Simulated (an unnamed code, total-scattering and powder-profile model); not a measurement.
**The PDF of MgMn2Al2**

Space group I4/mmm (no. 139), a = 3.8643 Å, c = 11.4954 Å.

```
site  atom    x    y       z
  4d    Mn    0  1/2     1/4
  4e    Al  1/2  1/2  0.1109
  2a    Mg    0    0       0
```

The structure is made up (other elements in a known structure type) and was relaxed with DFT (PBE) in that symmetry; it need not be stable.

G(r) = 4πr[ρ(r) − ρ₀] is calculated in real space: each pair gives a Gaussian of variance (Ui + Uj)(1 − δ₂/r² + Qbroad²r²) and weight bi bj/⟨b⟩², damped by exp(−(Qdamp r)²/2) and cut at Qmax. Settings: X-ray weights (bi = Z), Uiso Mn 0.0096, Al 0.011, Mg 0.0113 Å², Qmax 18 Å⁻¹, Qdamp 0.02 Å⁻¹, Qbroad 0.01 Å⁻¹, δ₂ 2 Å², r up to 20.0 Å.

Predict G(r) up to 20 Å.

| maximum (Å) | G (Å⁻²) | heaviest pairs near it |
| --- | --- | --- |
| 2.60 | 4.0 | Mn–Al 2.508 Å, 4 per Mn on average |
| 3.46 | 0.2 | Mn–Mg 3.463 Å, 4 per Mn on average |
| 3.86 | 0.7 | Mn–Mn 3.864 Å, 4 per Mn on average; Al–Al 3.864 Å, 4 per Al on average |

Weights bi bj/⟨b⟩² an atom pair: Mn–Mn 2.02, Mn–Al 1.05, Mn–Mg 0.97, Al–Al 0.55, Al–Mg 0.50, Mg–Mg 0.46.

Further pairs under 3.3 Å, not among the heaviest above: Al–Al 2.550 Å, 1 per Al; Mn–Mn 2.732 Å, 4 per Mn; Al–Mg 3.015 Å, 4 per Al.

Maxima of clear prominence from the shortest distance on, r in Å (G in Å⁻²): 2.60 (4.0), 3.46 (0.2), 3.86 (0.7), 4.60 (3.6), 5.24 (-0.1), 6.06 (4.7), 7.05 (1.1), 8.42 (5.4), 9.96 (2.9), 10.43 (2.2), 11.34 (0.9), 12.16 (1.5), 12.69 (3.0), 13.79 (1.9), 14.32 (0.6), 14.88 (1.3), 15.86 (3.7), 16.73 (-0.2), 18.32 (4.1), 19.28 (3.3).

```text
 0.90  -0.63   1.05  -0.77   1.20  -0.91   1.35  -0.94
 1.50  -1.17   1.65  -1.13   1.80  -1.39   1.95  -1.37
 2.10  -1.54   2.25  -1.22   2.40   1.47   2.55   3.81
 2.70   3.31   2.85   1.15   3.00  -0.25   3.15  -1.20
 3.30  -0.97   3.45   0.18   3.60  -0.59   3.75  -0.06
 3.90   0.55   4.05  -1.30   4.20  -2.24   4.35  -1.27
 4.50   2.30   4.65   3.15   4.80  -1.04   4.95  -2.56
 5.10  -0.84   5.25  -0.06   5.40  -0.68   5.55  -1.63
 5.70  -2.00   5.85   0.54   6.00   4.23   6.15   4.09
 6.30   2.66   6.45   0.68   6.60  -2.69   6.75  -2.83
 6.90  -0.30   7.05   1.06   7.20  -0.54   7.35  -2.58
 7.50  -1.64   7.65  -0.98   7.80  -1.30   7.95   0.39
 8.10   2.42   8.25   3.85   8.40   5.31   8.55   3.81
 8.70   0.16   8.85  -1.17   9.00  -2.28   9.15  -4.46
 9.30  -5.26   9.45  -4.13   9.60  -0.74   9.75   1.97
 9.90   2.81  10.05   2.51  10.20   1.04  10.35   1.73
10.50   1.78  10.65  -0.50  10.80  -0.99  10.95  -1.59
11.10  -1.73  11.25   0.28  11.40   0.58  11.55  -1.30
11.70  -1.88  11.85  -1.09  12.00   0.14  12.15   1.48
12.30   0.12  12.45  -0.36  12.60   2.36  12.75   2.84
12.90   2.64  13.05   1.53  13.20  -2.72  13.35  -4.29
13.50  -1.60  13.65   1.08  13.80   1.92  13.95   0.70
14.10  -0.71  14.25   0.25  14.40   0.13  14.55  -1.49
14.70  -0.18  14.85   1.27  15.00   1.10  15.15   0.23
15.30  -1.83  15.45  -2.96  15.60  -1.21  15.75   2.47
15.90   3.59  16.05   1.55  16.20  -0.04  16.35  -1.04
16.50  -1.40  16.65  -0.49  16.80  -0.43  16.95  -2.11
17.10  -2.67  17.25  -1.38
```
(pairs of r in Å and G in Å⁻²)

Partial contributions at the maxima (each with its share of the baseline):

```
r (Å)  Mn-Mn  Mn-Al  Mn-Mg  Al-Al  Al-Mg  Mg-Mg
 2.60    1.6    2.7   -0.3    0.1   -0.1    0.0
 3.45   -0.8   -0.8    2.2   -0.2   -0.2    0.0
 3.85    1.6   -1.0   -0.4    0.4   -0.2    0.2
 4.60   -1.0    5.1   -0.5    0.2   -0.1   -0.1
 5.25   -0.7   -1.3    2.5   -0.2   -0.3    0.0
 6.05    1.6    2.9   -0.6    0.1    0.7   -0.1
 7.05    0.1    1.5   -0.8   -0.1    0.4   -0.1
 8.40    3.3    0.0    0.9    0.8   -0.1    0.4
 9.95    0.9    0.7    0.8   -0.1    0.6    0.0
10.45    0.7    1.6   -0.3    0.2    0.1   -0.1
11.35    2.0   -1.1   -1.0    0.3    0.3    0.2
12.15    0.6    1.1    0.0    0.1   -0.4    0.1
```

Cost of the run (unnamed code, cell relaxation, PBE, spin-polarised, MgMn2Al2, 5 atoms, k-mesh 9×9×9, cutoff 420 eV): 62 s of wall time on 4 threads of Arm Neoverse V1, shared host.

[Logs are printed without paths, hosts, clocks, repeated set-up lines and the standing remarks that a program may print on its own settings, such as how far it seeks lower states.]

[A formula made up here can match a known compound.]
